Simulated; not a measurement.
# CdF2 (model cell, started as CdI2 type): a soft mode frozen in

Wanted: the energy along a soft mode of CdF2 (model cell, started as CdI2 type) and the structure at the end.

Calculated with an electronic-structure code; DFT LDA, scalar-relativistic, plane waves, PAW.

The structure was built from a prototype and need not be the compound's stable phase.

**1. Starting point**

It takes space group P-3m1 (No. 164, trigonal). The conventional cell has a = 3.454 Å, b = 3.454 Å, c = 3.904 Å, α = 90.00°, β = 90.00°, γ = 120.00°. Nearest to Cd lie 6 F at 2.21 Å. Nearest to F lie 3 Cd at 2.21 Å. Farther neighbours and most contacts between anions are not listed.

Coordinates:

```cif
data_structure
_symmetry_space_group_name_H-M 'P 1'
_symmetry_Int_Tables_number 1
_cell_length_a 3.4542
_cell_length_b 3.4542
_cell_length_c 3.9036
_cell_angle_alpha 90.000
_cell_angle_beta 90.000
_cell_angle_gamma 120.000
_cell_volume 40.34
loop_
_atom_site_label
_atom_site_type_symbol
_atom_site_fract_x
_atom_site_fract_y
_atom_site_fract_z
_atom_site_occupancy
Cd1 Cd 0.00000 0.00000 0.00000 1
F2 F 0.33333 0.66667 0.24674 1
F3 F 0.66667 0.33333 0.75326 1
```

**2. Response at finite wavevector**

Stability and thermal properties need the whole zone. Linear response on a 2×2×2 q mesh gives force constants as far as a supercell of that size would, and the tensors from the zone-centre run are typed in so that the long-range dipole term is interpolated apart.

Contents of input.yaml:

```yaml
crystal:
  lattice:
    - [3.4541893859, 0.0, 0.0]
    - [-1.7270946929, 2.9914157577, 0.0]
    - [0.0, 0.0, 3.9035812096]
  atoms:
    - { symbol: Cd, position: [0.0, 0.0, 0.0] }
    - { symbol: F, position: [0.3333333333, 0.6666666667, 0.246741678] }
    - { symbol: F, position: [0.6666666667, 0.3333333333, 0.753258322] }
kpoints:
  mp_grid: { grid: [10, 10, 8] }
hamiltonian:
  xc: lda
scf:
  occupations: { method: fixed }
output:
  eigenvalues: true
phonons:
  method: dfpt
  qmesh: [2, 2, 2]
  temperatures: { t_max: 1000, t_step: 50 }
  qpath:
    path:
      - [[0.0, 0.0, 0.0], [0.5, 0.0, 0.0], [0.33333333, 0.33333333, 0.0], [0.0, 0.0, 0.0], [0.0, 0.0, 0.5], [0.5, 0.0, 0.5], [0.33333333, 0.33333333, 0.5], [0.0, 0.0, 0.5]]
      - [[0.5, 0.0, 0.5], [0.5, 0.0, 0.0]]
      - [[0.33333333, 0.33333333, 0.5], [0.33333333, 0.33333333, 0.0]]
    npoints: 10
  non_analytic_term:
    high_frequency_dielectric_tensor: [[2.9854, 0.0, 0.0], [0.0, 2.9854, 0.0], [0.0, 0.0, 2.5026]]
    born_effective_charges:
      - { species: Cd, tensor: [[2.5739, 0.0, 0.0], [0.0, 2.5739, 0.0], [0.0, 0.0, 1.7436]] }
      - { species: F, tensor: [[-1.287, 0.0, 0.0], [0.0, -1.287, 0.0], [0.0, 0.0, -0.8718]] }
      - { species: F, tensor: [[-1.287, 0.0, 0.0], [0.0, -1.287, 0.0], [0.0, 0.0, -0.8718]] }
    source: "zone-centre run at this cell"
```

Started as:

```console
$ dft run input.yaml --threads 4 --pin off --max-ram 7168MiB --backend cpu --events-out ev --progress --plain --runs-dir out
```

Numbers of over 12 decimals in the logs are rounded to 6 here.

Output:

```text
Warning: phonons: the dynamical matrix that this run interpolates holds no multipole term above the dipole-dipole one, and a site of this crystal is no centre of inversion, so its interpolated transverse optical and acoustic branches and sound speeds can stay off near Gamma, and the density of states and the thermodynamics with them. What a run solves at a wave vector of phonons.qpoints, Gamma apart, where the deck admits one, is free of this, and under fd what a larger phonons.supercell samples
Engine: dft, aarch64-unknown-linux-gnu
Pseudopotentials: kind: paw
Pseudopotential: Cd, paw, valence charge 20, recommended cutoff 420 eV (normal), Cd.paw
Pseudopotential: F, paw, valence charge 7, recommended cutoff 420 eV (normal), F.paw
Functional definition: SPW92
  exchange = slater_x
  correlation = pw_c
Crystal: 3 atoms, lattice volume = 40.335 Å³
Basis set: ecut = 420 eV, 781 PW (Γ), exchange–correlation on 48×48×54 points (8 copies of the dense FFT grid, shifted against one another)
Bands: 21, of which v1, the nominal top of the filled ones, is band 17 counted from 1 (16 counted from 0)
Symmetry: 12 space group operations
k-points: 94 of 800
Non-local potential: Cd, projectors of the file, l = 0: 3, l = 1: 2, l = 2: 2, l = 3: 1
Non-local potential: F, projectors of the file, l = 0: 2, l = 1: 2, l = 2: 1
PAW form: soft (Blöchl's): semilocal exchange-correlation on the pseudo side does not see the compensation charge
PAW frozen core: Cd, regenerated for the run's functional, and the local potential with it (the file was generated under x = pbe(κ = 0.804, μ = 0.219515), c = pbe(β = 0.066725))
PAW frozen core: F, regenerated for the run's functional, and the local potential with it (the file was generated under x = pbe(κ = 0.804, μ = 0.219515), c = pbe(β = 0.066725))
PAW one-centre angular grid: Cd, 590 points (default); XC on 64 Gauss nodes
PAW one-centre angular grid: F, 110 points (default); XC on 64 Gauss nodes
Initial density: superposition of atomic densities (neutral atoms: chi_scale 0, normalization atom), corrected by the library's trained network
Initial wavefunctions: pseudopotential atomic-orbital guess
Functional: x = slater, c = lda
SCF iter   1: F=—  HF=-9706.000116 eV  |F-HF|=—  |Δ(HF+E_count)|=         —  Δρ=2.26e-2  dr2=1.50e-1  ethr=1.77e-3  ⟨swp⟩=4.5  Hψ=7070  notcnv=0  defer=185
preconditioner: auto → Resta (q_TF=auto, 2.652 Å⁻¹)  ε∞=4.4  [insulator: Δε(μ)=2.559 eV  Ē_g=16.101 eV  n_scr=20 (ndim 8)  ℏωp=29.8 eV  f_vac=0.157  ε∞_Penn≈4.4]
SCF iter   2: F=—  HF=-9705.957431 eV  |F-HF|=—  |Δ(HF+E_count)|=   4.27e-2  Δρ=5.54e-3  dr2=5.30e-3  ethr=4.41e-4  ⟨swp⟩=2.6  Hψ=3839  notcnv=0  defer=187
SCF iter   3: F=—  HF=-9705.956057 eV  |F-HF|=—  |Δ(HF+E_count)|=   1.37e-3  Δρ=2.39e-3  dr2=1.48e-3  ethr=1.56e-5  ⟨swp⟩=2.5  Hψ=3178  notcnv=0  defer=188
SCF iter   4: F=—  HF=-9705.955656 eV  |F-HF|=—  |Δ(HF+E_count)|=   4.02e-4  Δρ=5.55e-4  dr2=9.03e-5  ethr=4.35e-6  ⟨swp⟩=1.0  Hψ=1974  notcnv=0  defer=46
SCF iter   5: F=—  HF=-9705.955652 eV  |F-HF|=—  |Δ(HF+E_count)|=   3.76e-6  Δρ=1.44e-4  dr2=6.08e-6  ethr=2.65e-7  ⟨swp⟩=2.2  Hψ=2541  notcnv=0
SCF iter   6: F=—  HF=-9705.955656 eV  |F-HF|=—  |Δ(HF+E_count)|=   3.67e-6  Δρ=1.85e-5  dr2=8.98e-8  ethr=1.79e-8  ⟨swp⟩=2.3  Hψ=3025  notcnv=0
SCF iter   7: F=—  HF=-9705.955666 eV  |F-HF|=—  |Δ(HF+E_count)|=   1.01e-5  Δρ=2.47e-6  dr2=3.00e-9  ethr=2.64e-10  ⟨swp⟩=2.2  Hψ=3150  notcnv=0
SCF iter   8: F=—  HF=-9705.955666 eV  |F-HF|=—  |Δ(HF+E_count)|=  6.17e-10  Δρ=6.56e-7  dr2=1.97e-10  ethr=8.81e-12  ⟨swp⟩=2.6  Hψ=3233  notcnv=0
SCF iter   9: F=-9705.955666 eV  HF=-9705.955666 eV  |F-HF|=3.64e-12  |Δ(HF+E_count)|=  7.28e-12  Δρ=1.13e-7  dr2=4.66e-12  ethr=1.00e-12  ⟨swp⟩=4.0  Hψ=9801  notcnv=0
SCF 1 converged in 9 iterations: F = -9705.955666 eV  dr2 = 4.66e-12
  greatest PAW one-centre occupation: 1.000 electrons in one spin orbital (limit 2), on the Cd atom at site 0 (counted from 0), in its partial waves of l = 0
NSCF: frozen V_eff on 94 k-points
NSCF: frozen V_eff on 227 k-points
DFPT response loops at q = (0, 0, 0) (fractional): preconditioner auto → none (the input reference at scf.mixing.eps_inf says where Resta's filter doesn't serve); β = 0.50; Broyden in place of MSR1
NSCF: frozen V_eff on 454 k-points
DFPT response loops at q = (0, 0, -0.5) (fractional): preconditioner auto → Resta (q_TF=auto, 2.652 Å⁻¹)  ε∞=4.6 (no band partly filled); β = 1.00, the filter's whole step (`scf.mixing.beta` (0.50) is not read by the response loops at its default; to damp them type it under 1.00, their step now; it binds the ground state too); Broyden in place of MSR1
NSCF: frozen V_eff on 454 k-points
DFPT response loops at q = (0, -0.5, 0) (fractional): mixed as the last ones told, above
NSCF: frozen V_eff on 454 k-points
DFPT response loops at q = (0, -0.5, -0.5) (fractional): mixed as the last ones told, above
SCF converged after 9 iterations
Free energy (F): -9705.955666 eV
Harris-Foulkes:  -9705.955666 eV  (|F-HF|=3.64e-12)
Internal energy: -9705.955666 eV  (E = F + TS)
E sigma→0 (E₀):  -9705.955666 eV
Fermi energy:    5.688802 eV
--- Per-component energies (eV) ---
  E_band       = -511.048370
  E_kinetic    = 915.452981
  E_local      = -4443.857189  (includes V_loc(G=0)·N_el)
  E_nonlocal   = 195.872498
  E_hartree    = 1961.501398
  E_xc         = -330.020938
  E_vxc        = -421.392331  (∫ρ·V_xc dr)
  E_paw        = -4325.315742  (= ΣΔE_a)
  E_vpaw       = -680.131208  (= ΣTr[D̂ρ^β])
  E_aug_tail   = 0.004007  (compensation charges beyond the density's cutoff)
  E_ewald      = -3680.585753
  E_core_change = 0.993072  (= ΣΔE_core)
  E_smearing   = -0.000000  (= −TS)
  E_closure    = 0.000000  (closes the sum)
  Σ components = -9705.955666   (vs F -9705.955666, Δ=0.00e0)
--- Band table (eV; the first three rows and the last of 94) ---
  k-point 0: bands = [... 13 lower, 4.0821, 4.9820, 5.4405, 5.4405, 8.4840, 15.3605, 20.4008, 20.4008]
  k-point 1: bands = [... 13 lower, 4.0442, 4.7692, 5.4810, 5.4810, 8.7903, 15.0398, 20.4589, 20.4589]
  k-point 2: bands = [... 13 lower, 3.9595, 4.3206, 5.5726, 5.5726, 9.5335, 14.2067, 20.6164, 20.6164]
  k-point 93: bands = [... 13 lower, 3.1645, 3.4461, 5.3976, 5.5492, 14.0067, 14.8836, 17.2660, 18.1389]
--- Phonons (Γ-DFPT): 4 representative perturbations + reference (Σ response iterations 16) ---
  ASR residual: 4.097e-5 → 0.000e0 eV/Å²; symmetrization residual: 1.289e-6 eV/Å²
  ASR residual per site (eV/Å²): 3.22e-5 4.10e-5 4.10e-5
  Γ frequencies (cm⁻¹): 0.00 0.00 0.00 220.90 275.67 275.67 291.06 291.06 321.67
--- Phonons (arbitrary-q DFPT): 4 irreducible q on the 2×2×2 mesh ---
  q = [0.0000, 0.0000, 0.0000] (star 1, of the zone-centre solve; hermiticity 2.91e-7, symmetrization 2.73e-10): -0.00 -0.00 0.00 220.90 275.67 275.67 291.06 291.06 321.67
  q = [0.0000, 0.0000, -0.5000] (star 1, 4 solved perturbations in 642 linear systems a pass and spin channel, the states on 227 of 800 k-point pairs; hermiticity 8.84e-7, symmetrization 2.86e-9): 35.23 35.23 56.88 256.29 256.29 304.67 304.67 307.16 330.43
  q = [0.0000, -0.5000, 0.0000] (star 3, 6 solved perturbations on 227 of 800 k-point pairs; hermiticity 6.76e-6, symmetrization 2.13e-6): -15.30 100.22 164.34 211.65 235.23 305.13 329.38 351.79 394.83
  q = [0.0000, -0.5000, -0.5000] (star 3, 6 solved perturbations on 227 of 800 k-point pairs; hermiticity 5.22e-6, symmetrization 2.58e-6): 56.32 85.72 161.53 237.37 243.45 252.38 337.53 354.20 386.86
  sum rule: each row above includes the acoustic sum rule's correction from the zone centre's row sums; it moved no ω² by more than (0.77 cm⁻¹)²
  mesh force constants: q→R imaginary residual 1.87e-17; ASR residual 4.097e-5 → 0.000e0 eV/Å²; symmetrization residual 8.882e-15 eV/Å²
  interpolated dispersion: 94 rows × 9 modes
  density of states and harmonic sums: on the 22×22×16 q-mesh, interpolated from the force constants of a 2×2×2 supercell (with the dipole–dipole term of supplied tensors)
  largest difference from the sums on the solved wave vectors: F 1.07e-1 eV, S 1.47e-4 and C_V 3.92e-5 eV/K
  zero-point energy: 0.127999 eV/cell   skipped modes (ω ≤ 0): 201, of them read as no rigid motion or as one in doubt: 198 (2.925e-1 modes/cell left out, lowest -70.30 cm⁻¹)   left out of the sums: 3.25e-2 of the cell's modes: C_V's classical limit lies that fraction below 3 k_B per atom; for a crystal, a wire or a layer, F and S can be off by more, and a phonons.interpolated_qmesh denser along its periods is the remedy for the sampling
```

Elapsed: 76 s, on 4 threads of Arm Neoverse V2, shared host; peak memory 0.73 GiB.

The column dr2 measures how far the density is from self-consistency, as an energy; F and HF (Harris–Foulkes) agree once it is small.

Numbers from this step:

```yaml
gap_on_the_k_mesh: 2.795 eV
volume_per_atom: 13.45 Å³
sum_rule_residual_before_enforcement: 4.10e-5 eV/Å²
lowest_frequency_on_the_path: -70.76 cm⁻¹
point_group: -3m
highest_frequency_on_the_path_or_at_a_solved_wavevector: 424.3 cm⁻¹
highest_optical_mode_at_the_zone_centre_no_lo_to_term: 321.7 cm⁻¹
lowest_optical_zone_centre_mode: 220.9 cm⁻¹
lowest_mode_on_the_q_mesh_acoustic_modes_at_gamma_apart: -15.3 cm⁻¹
```

Frequencies (cm⁻¹) solved at each irreducible wavevector; negative means imaginary. Frequencies by wavevector, by row:

| q in reciprocal lattice units | star | mode 1 | mode 2 | mode 3 | mode 4 | mode 5 | mode 6 | mode 7 | mode 8 | mode 9 |
| --- | --- | --- | --- | --- | --- | --- | --- | --- | --- | --- |
| 0 0 0 | 1 | 0 | 0 | 0 | 220.9 | 275.7 | 275.7 | 291.1 | 291.1 | 321.7 |
| 0 0 -0.5 | 1 | 35.2 | 35.2 | 56.9 | 256.3 | 256.3 | 304.7 | 304.7 | 307.2 | 330.4 |
| 0 -0.5 0 | 3 | -15.3 | 100.2 | 164.3 | 211.7 | 235.2 | 305.1 | 329.4 | 351.8 | 394.8 |
| 0 -0.5 -0.5 | 3 | 56.3 | 85.7 | 161.5 | 237.4 | 243.4 | 252.4 | 337.5 | 354.2 | 386.9 |

Interpolated from a 2×2×2 q mesh, rough between the solved points, with the LO-TO term (at Γ the limit along the path; where Γ stands inside the path, tables give the limit on arrival). The phonon branches at the labelled points (cm⁻¹):

| point | branch 1 | branch 2 | branch 3 | branch 4 | branch 5 | branch 6 | branch 7 | branch 8 | branch 9 |
| --- | --- | --- | --- | --- | --- | --- | --- | --- | --- |
| Γ | 0 | 0 | 0 | 221 | 276 | 276 | 291 | 322 | 424 |
| halfway | 12 | 66 | 124 | 223 | 237 | 295 | 319 | 330 | 413 |
| M | -15 | 100 | 164 | 212 | 235 | 305 | 329 | 352 | 395 |
| halfway | -55 | 118 | 159 | 232 | 245 | 294 | 330 | 349 | 392 |
| K | -71 | 144 | 144 | 250 | 269 | 269 | 338 | 338 | 390 |
| halfway | -32 | 85 | 133 | 222 | 251 | 284 | 318 | 339 | 408 |
| Γ | 0 | 0 | 0 | 221 | 276 | 276 | 291 | 322 | 424 |
| halfway | 24 | 24 | 40 | 264 | 264 | 300 | 300 | 311 | 328 |
| A | 35 | 35 | 57 | 256 | 256 | 305 | 305 | 307 | 330 |
| halfway | 50 | 66 | 119 | 247 | 247 | 275 | 324 | 332 | 370 |
| L | 56 | 86 | 162 | 237 | 243 | 252 | 338 | 354 | 387 |
| halfway | 54 | 116 | 160 | 229 | 232 | 266 | 347 | 354 | 379 |
| H | 52 | 151 | 151 | 222 | 222 | 274 | 360 | 361 | 361 |
| halfway | 49 | 88 | 124 | 238 | 250 | 276 | 312 | 360 | 364 |
| A | 35 | 35 | 57 | 256 | 256 | 305 | 305 | 307 | 330 |
| jump to L | 56 | 86 | 162 | 237 | 243 | 252 | 338 | 354 | 387 |
| halfway | 38 | 92 | 163 | 227 | 230 | 286 | 339 | 345 | 393 |
| M | -15 | 100 | 164 | 212 | 235 | 305 | 329 | 352 | 395 |
| jump to H | 52 | 151 | 151 | 222 | 222 | 274 | 360 | 361 | 361 |
| halfway | -34 | 146 | 146 | 244 | 244 | 261 | 352 | 352 | 376 |
| K | -71 | 144 | 144 | 250 | 269 | 269 | 338 | 338 | 390 |

The phonon branches as a text plot (rows in cm⁻¹):

```
    414 |*****          *****
    393 |     **********                ***           ******   **
    373 |                            ***   ** ****          ***
    352 |     ****** ***            *  ********* ***  **********
    331 |*  *********** ** ****************     *  *********    *
    311 | ********     ****  ********            ** **    **
    290 |* ***    *   **** *****   **             ****  **
    270 |**        ***    *******    ***   *******     *    *** *
    249 |  *     **********      **********      ******       ***
    228 |**********   *******            *********    ********
    208 |     ***                                         **
    187 |
    166 |     *****                     *****         ******
    146 |    *     *****               *     ****           *****
    125 |   *     ** *  *            **    **  ***
    105 |      ***    ** *                *       *      ***
     84 |  * **         * *         *  ***       * *  ***
     63 | * *            *       *** *******      *****
     43 |  *              **   ********     ********** **   *
     22 |** *              *  ***                        *
      1 |*** *             ***                            *  *
    -19 |     ***        **                                *
    -40 |        *     **                                     *
    -60 |         *****                                        **
         Γ      M   K       Γ     A      L   H      A|L   M|H   K
```

Symmetry leaves 4 wavevectors to solve. The lowest mode among them, the acoustic zeros apart, lies at q = (0, -0.5, 0) and is imaginary, 15.3i cm⁻¹, so the energy falls along it. Between them the interpolated path dips to 71i cm⁻¹.

**3. The mode frozen in, largest atomic shift 0 Å**

The mode followed lies at q = (0, -0.5, 0) with frequency 15.3i cm⁻¹, the softest among the wavevectors solved. At small amplitude the distorted cell has space group no. 11 by a symmetry search on the positions. The undistorted cell that holds it gives the zero of energy on the same k mesh.

System of this step: CdF2 (model cell, started as CdI2 type). It takes space group P-3m1 (No. 164, trigonal). Conventional cell: a = 3.454 Å, b = 3.454 Å, c = 3.904 Å, α = 90.00°, β = 90.00°, γ = 120.00°. Cd has 6 F at 2.21 Å nearest. Nearest to F lie 3 Cd at 2.21 Å. Farther neighbours and most contacts between anions are not listed.

Contents of input.yaml:

```yaml
crystal:
  lattice:
    - [-3.4541893859, 0.0, 0.0]
    - [0.0, 0.0, -3.9035812096]
    - [-1.0e-10, -5.9828315153, 0.0]
  atoms:
    - { symbol: Cd, position: [0.0, 0.0, 0.0] }
    - { symbol: Cd, position: [0.5, 0.0, 0.5] }
    - { symbol: F, position: [0.5, 0.753258322, 0.1666666667] }
    - { symbol: F, position: [1.0, 0.753258322, 0.6666666667] }
    - { symbol: F, position: [0.0, 0.246741678, 0.3333333333] }
    - { symbol: F, position: [0.5, 0.246741678, 0.8333333333] }
kpoints:
  mp_grid: { grid: [6, 6, 4] }
hamiltonian:
  xc: lda
scf:
  occupations: { method: gaussian, width: 0.02 }
output:
  forces: true
  stress: true
  eigenvalues: true
```

Output:

```text
[...]
Crystal: 6 atoms, lattice volume = 80.671 Å³
Basis set: ecut = 420 eV, 1565 PW (Γ)
Bands: 41, of which v1, the nominal top of the filled ones, is band 34 counted from 1 (33 counted from 0)
Symmetry: 8 space group operations
[...]
k-points: 56 of 144
[...]
k-point 0: bands = [... 30 lower, 5.0940, 5.4405, 5.4405, 5.6736, 8.4840, 12.8538, 14.6261, 15.3605, ... 2 higher]
  k-point 1: bands = [... 30 lower, 5.1654, 5.4274, 5.4527, 5.6259, 9.0806, 11.9154, 15.5767, 15.7896, ... 2 higher]
  k-point 2: bands = [... 30 lower, 5.3117, 5.3117, 5.5233, 5.5233, 10.4233, 10.4233, 16.9024, 16.9024, ... 2 higher]
  k-point 55: bands = [... 30 lower, 5.0797, 5.0797, 5.3220, 5.3220, 13.5511, 13.5511, 14.2699, 14.2699, ... 2 higher]
[key lines of the parts left out:]
SCF converged after 7 iterations
Free energy (F): -19411.910889 eV
Fermi energy:    7.086458 eV
P = ⅓ Tr σ = 0.0032 GPa (0.032 kbar)
```

Run time: 2 s. Hardware: 4 threads; peak memory 0.43 GiB.

Numbers from this step:

- pressure: 0.003231 GPa
- energy from the undistorted cell: 0 meV/atom

At this level the gap is 2.80 eV on the k-mesh of the self-consistent run, which can miss the band edges.

**4. The mode frozen in, largest atomic shift 0.14 Å**

The atoms are moved along the unstable eigenvector, the largest shift by 0.14 Å, with the cell fixed.

input.yaml, the sections that differ from step 3:

```yaml
crystal:
  lattice:
    - [-3.4541893859, 0.0, 0.0]
    - [0.0, 0.0, -3.9035812096]
    - [-1.0e-10, -5.9828315153, 0.0]
  atoms:
    - { symbol: Cd, position: [0.0, -0.0358616465, 0.0002953338] }
    - { symbol: Cd, position: [0.5, 0.0358616465, 0.4997046662] }
    - { symbol: F, position: [0.5, 0.7461897156, 0.1769280847] }
    - { symbol: F, position: [1.0, 0.7603269285, 0.6564052486] }
    - { symbol: F, position: [0.0, 0.2538102844, 0.3230719153] }
    - { symbol: F, position: [0.5, 0.2396730715, 0.8435947514] }
# kpoints, hamiltonian, scf, output: as in step 3
```

Output:

```text
[...]
Crystal: 6 atoms, lattice volume = 80.671 Å³
Basis set: ecut = 420 eV, 1565 PW (Γ)
Bands: 41, of which v1, the nominal top of the filled ones, is band 34 counted from 1 (33 counted from 0)
Symmetry: 4 space group operations
[...]
k-points: 56 of 144
[...]
k-point 0: bands = [... 30 lower, 5.1546, 5.4243, 5.4256, 5.6539, 8.4534, 12.7559, 14.6352, 15.4679, ... 2 higher]
  k-point 1: bands = [... 30 lower, 5.1890, 5.4149, 5.4186, 5.6272, 9.0507, 11.8620, 15.4527, 15.9689, ... 2 higher]
  k-point 2: bands = [... 30 lower, 5.3054, 5.3071, 5.4222, 5.5944, 10.3381, 10.4390, 16.6949, 16.8858, ... 2 higher]
  k-point 55: bands = [... 30 lower, 5.0795, 5.0795, 5.3091, 5.3091, 13.4023, 13.4023, 14.3927, 14.3927, ... 2 higher]
[key lines of the parts left out:]
SCF converged after 8 iterations
Free energy (F): -19411.912028 eV
Fermi energy:    7.065925 eV
P = ⅓ Tr σ = -0.5426 GPa (-5.426 kbar)
```

Wall time 2.2 s (4 threads); peak memory 0.43 GiB; 8.2 s of CPU time.

A gap read on the k-mesh alone can miss the band edges.

Numbers from this step:

```yaml
pressure: -0.5426 GPa
gap_on_the_k_mesh: 2.775 eV
energy_from_the_undistorted_cell: -0.19 meV/atom
```

The energy, extrapolated to zero smearing, is -0.19 meV/atom against the undistorted cell.

**5. Energy along the mode, all amplitudes (two of the runs are shown above)**

An imaginary frequency means negative curvature, so the energy should fall and then rise again as anharmonic terms take over.

Numbers from this step:

* depth at the lowest point sampled: 0.19 meV/atom
* largest atomic shift at that point: 0.14 Å

Energy from the parent against largest atomic shift:

| largest atomic shift (Å) | energy from the parent (meV/atom) |
| --- | --- |
| 0.000 | 0 |
| 0.040 | -0.027 |
| 0.080 | -0.095 |
| 0.140 | -0.19 |
| 0.220 | 0.057 |
| 0.320 | 2.05 |
| 0.450 | 10.1 |

Displacement at unit largest shift by atom:

| atom | x (Å) | y (Å) | z (Å) | size |
| --- | --- | --- | --- | --- |
| Cd1 | 0.00 | -0.01 | 1.00 | 1.00 |
| Cd2 | 0.00 | 0.01 | -1.00 | 1.00 |
| F3 | 0.00 | -0.44 | 0.20 | 0.48 |
| F4 | 0.00 | 0.44 | -0.20 | 0.48 |
| F5 | 0.00 | 0.44 | -0.20 | 0.48 |
| F6 | 0.00 | -0.44 | 0.20 | 0.48 |

The lowest of the steps tried is at 0.14 Å, 0.19 meV/atom below the parent; the bottom of the well need not coincide with a step.

(Part 1 of 3 ends here.)

[Logs are printed without paths, hosts, clocks, repeated set-up lines and the standing remarks that a program may print on its own settings, such as how far it seeks lower states.]

[Hosts, paths, dates, database ids (printed as entryN), source tags and the programs' standing remarks are cut or masked in the printed files.]
